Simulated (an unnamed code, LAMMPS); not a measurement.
# Molecular dynamics of amorphous Si0.7Ge0.3 (77 atoms), part 3 of 3

Aim: follow amorphous Si0.7Ge0.3 (77 atoms) for a short time with forces from DFT, then look at structure and electrons in the last frame.

unnamed code; Kohn-Sham DFT, PBE, PAW (set soft_2), plane waves.

The cell: 54 Si and 23 Ge. The quench rate of 20 K/ps is many orders above laboratory rates. The network of bonds at the start is that of the classical potential that made the cell. Only the Γ point is sampled, in a cell whose shortest periodic width is 12 Å.

So far. Step 3 (Dynamics started at 400 K): Over the second half of 192 fs the temperature averages 298 K with swings of 10 K r.m.s. The conserved energy stays within 0.12 meV/atom, peak to peak. From first frame to last Si has the largest mean square displacement, 0.10 Å² at the end; the farthest move is 1.14 Å. The mean temperature of 298 K lies well off the 400 K of the input: without a thermostat, part of the starting kinetic energy flows into potential energy (about half from a start near a minimum).

## (5) Single point at the last frame (continued)

The levels nearest the highest filled one (over half full), pooled over k-points and spins:

```
level less the highest filled one (eV)  occupation
                                -0.447           2
                                -0.396           2
                                -0.352           2
                                -0.210           2
                               -0.0875           2
                                     0        2.00
                                 0.244       0.001
                                 0.356           0
                                 0.433           0
                                 0.547           0
                                 0.581           0
                                 0.629           0
```

Electrostatic potential energy in the bc plane at fractional x = 0.003, with atoms of Si and Ge within 0.2 Å of it. With pseudopotentials it is smooth inside the atoms' cores, unlike the true potential.

Ten even steps from '0' (-42 eV) to '9' (10 eV), each cell a mean:
```
999999999999999888899999999999999
999999999999999998788999999999999
999888999999999985225899865689999
987423789999999984004798400168998
984000389999988887557898300068999
985100589999853468889998743589999
988766899999730048999999987789999
767899999999853368999999863247998
114799999999888889999999730005885
003799999998778999999999841027884
657899999998788999999999987678997
988888999888889999999999987889999
998778986435799999988999731258999
999889973102689999887888500027999
999999974213699999987788730158998
899999997657899999998899987789988
899999999888999999999999999999988
999999997657899999999999999999999
799999974223699999998778999999877
269999974213689999997424799998510
058999997556899877886213789998300
379999999889997433588656899998621
899999999999996322479999999999988
999999999999998544689999999999999
```
Columns run along b (11.8 Å; values clipped at the 3rd and 97th percentile), rows up along c (11.8 Å). Atoms in or near the plane, at fractional coordinates: Si at (0.97, 0.14), Si at (0.80, 0.43), Si at (0.79, 0.82), Si at (0.82, 0.63), Si at (0.13, 0.79), Ge at (0.30, 0.42).

ELF in the bc plane at fractional x = 0.003, with atoms of Si and Ge within 0.2 Å of it. It is the smooth field of the valence electrons, not physical close to the nuclei.

Values, 13 rows by 16 columns, each cell a mean:
```
0.11 0.12 0.17 0.08 0.05 0.08 0.18 0.32 0.58 0.64 0.28 0.19 0.22 0.19 0.14 0.14
0.53 0.59 0.51 0.42 0.24 0.13 0.10 0.37 0.66 0.62 0.67 0.64 0.50 0.53 0.45 0.37
0.65 0.50 0.36 0.70 0.44 0.35 0.49 0.80 0.87 0.56 0.56 0.71 0.48 0.47 0.49 0.38
0.55 0.77 0.69 0.55 0.19 0.44 0.57 0.48 0.61 0.26 0.13 0.44 0.86 0.76 0.36 0.28
0.49 0.69 0.48 0.13 0.14 0.58 0.84 0.65 0.39 0.33 0.30 0.46 0.55 0.47 0.77 0.78
0.65 0.82 0.51 0.15 0.35 0.68 0.58 0.33 0.17 0.25 0.24 0.30 0.66 0.69 0.63 0.61
0.49 0.69 0.67 0.53 0.39 0.57 0.54 0.23 0.32 0.42 0.26 0.37 0.65 0.75 0.43 0.17
0.42 0.48 0.59 0.53 0.11 0.18 0.39 0.15 0.52 0.80 0.65 0.78 0.45 0.51 0.76 0.44
0.59 0.30 0.15 0.37 0.45 0.45 0.34 0.13 0.26 0.50 0.43 0.43 0.44 0.55 0.68 0.66
0.75 0.22 0.06 0.26 0.36 0.40 0.36 0.13 0.07 0.21 0.40 0.34 0.14 0.10 0.40 0.82
0.60 0.45 0.26 0.41 0.19 0.25 0.49 0.23 0.34 0.70 0.63 0.75 0.58 0.33 0.55 0.53
0.60 0.63 0.35 0.36 0.33 0.34 0.43 0.33 0.34 0.72 0.55 0.68 0.61 0.36 0.57 0.45
0.37 0.21 0.14 0.08 0.05 0.11 0.42 0.32 0.22 0.39 0.27 0.30 0.17 0.10 0.27 0.47
```
Columns run along b (11.8 Å), rows up along c (11.8 Å). Atoms in or near the plane, at fractional coordinates: Si at (0.97, 0.14), Si at (0.80, 0.43), Si at (0.79, 0.82), Si at (0.82, 0.63), Si at (0.13, 0.79), Ge at (0.30, 0.42).

Mean Löwdin charges: Ge -0.01, Si +0.06 e (they miss 0.58 % of the electrons, so they add up to more than the cell's charge). Charges this small depend on the projection, at times even in sign. Within 0.4 eV of the Fermi level the largest share is Si p (54 % of the projected weight).

Local excerpt of 10 atoms (numbers count through the whole input) about Ge76, which has 5 bonded neighbours where the commonest count for Ge is 4; x, y, z are measured from there.

```
atom      x      y      z  distance (Å)  bonds  Löwdin charge (e)     Fx     Fy  Fz (eV/Å)
Ge76   0.00   0.00   0.00          0.00      5               0.05   0.47  -0.39      -0.06
Si48  -1.89  -0.52   1.56          2.50      4               0.07   0.68   0.49       1.00
Si22  -0.38   1.72  -1.82          2.54      4               0.05   0.20   0.25      -0.33
Si20   0.87  -2.34  -0.43          2.54      4               0.06  -0.82   0.27       0.20
Si27   2.13   0.90   1.51          2.76      5               0.03   0.33   0.00      -0.13
Si42  -0.03   0.95   2.73          2.89      5               0.12  -0.44  -0.60      -0.47
Si36  -3.11  -0.09  -0.38          3.14      5               0.08  -0.30  -0.01      -0.17
Si52  -0.48  -2.68  -2.47          3.67      4               0.04  -0.05  -0.56       0.57
Ge59  -2.27   2.89  -0.86          3.77      4               0.03   0.11   0.04       0.15
Si35  -2.66  -1.58  -2.24          3.81      4               0.02   0.14  -0.18       0.50
```

The column of bonds counts only the pairs Si-Si within 2.88 Å, Si-Ge within 2.98 Å, Ge-Ge within 2.98 Å; other neighbours, such as metal atoms beside each other in a compound, aren't counted, and periodic images can show an atom twice.

## (6) Outcome

- mean temperature, second half: 297.6 K
- temperature swing, second half: 10.27 K
- mean pressure, second half: -0.1713 GPa
- slope of the conserved energy against time, by least squares: 0.0149 meV/atom/ps
- free energy per atom: -1728.4948 eV/atom
- pressure: -0.4671 GPa
- r.m.s. force component: 0.4411 eV/Å
- gap (highest filled to lowest empty level): 0.2442 eV
- wall time of the 2 DFT runs: 14 min

**Reading.** Over the second half of 192 fs the temperature averages 298 K with swings of 10 K r.m.s. The conserved energy stays within 0.12 meV/atom, peak to peak. The mean temperature of 298 K lies well off the 400 K of the input: without a thermostat, part of the starting kinetic energy flows into potential energy (about half from a start near a minimum). The count of bonds goes from 159 in the first frame to 160 in the last, by one set of cutoffs: 3 pairs passed out of them and 4 came within. The run spans 0.19 ps, too short for its means to be equilibrium values. With the cutoffs above, 65 % of Ge atoms have 4 and 87 % of Si atoms have 4 bonded neighbours. Between filled and empty levels lie 0.244 eV (at Γ alone); a semilocal functional tends to put such gaps too low. In a disordered cell it changes from sample to sample, and tail or defect levels can set it.

**Limits.** The network of bonds at the start is that of the classical potential that made the cell; in DFT 3 of its 159 bonded pairs passed out of the cutoffs and 4 came within them. The pressure of a single frame lacks the kinetic term, about 0.19 GPa here.

Wall times in the study that this comes from, which may hold more runs than are used here (Si54Ge23, 77 atoms), on shared hosts:

| program | run | level | k-mesh | cutoff | hardware | wall time |
| --- | --- | --- | --- | --- | --- | --- |
| unnamed code | dynamics of 96 steps | PBE | 1×1×1 | 420 eV | 4 threads of Arm Neoverse V1 | 13 min |
| unnamed code | SCF and DOS | PBE | 1×1×1 | 420 eV | 4 threads of Arm Neoverse V1 | 25 s |

[Logs are printed without paths, hosts, clocks, repeated set-up lines and the standing remarks that a program may print on its own settings, such as how far it seeks lower states.]

[Hosts, paths, dates, database ids (printed as entryN), source tags and the programs' standing remarks are cut or masked in the printed files.]
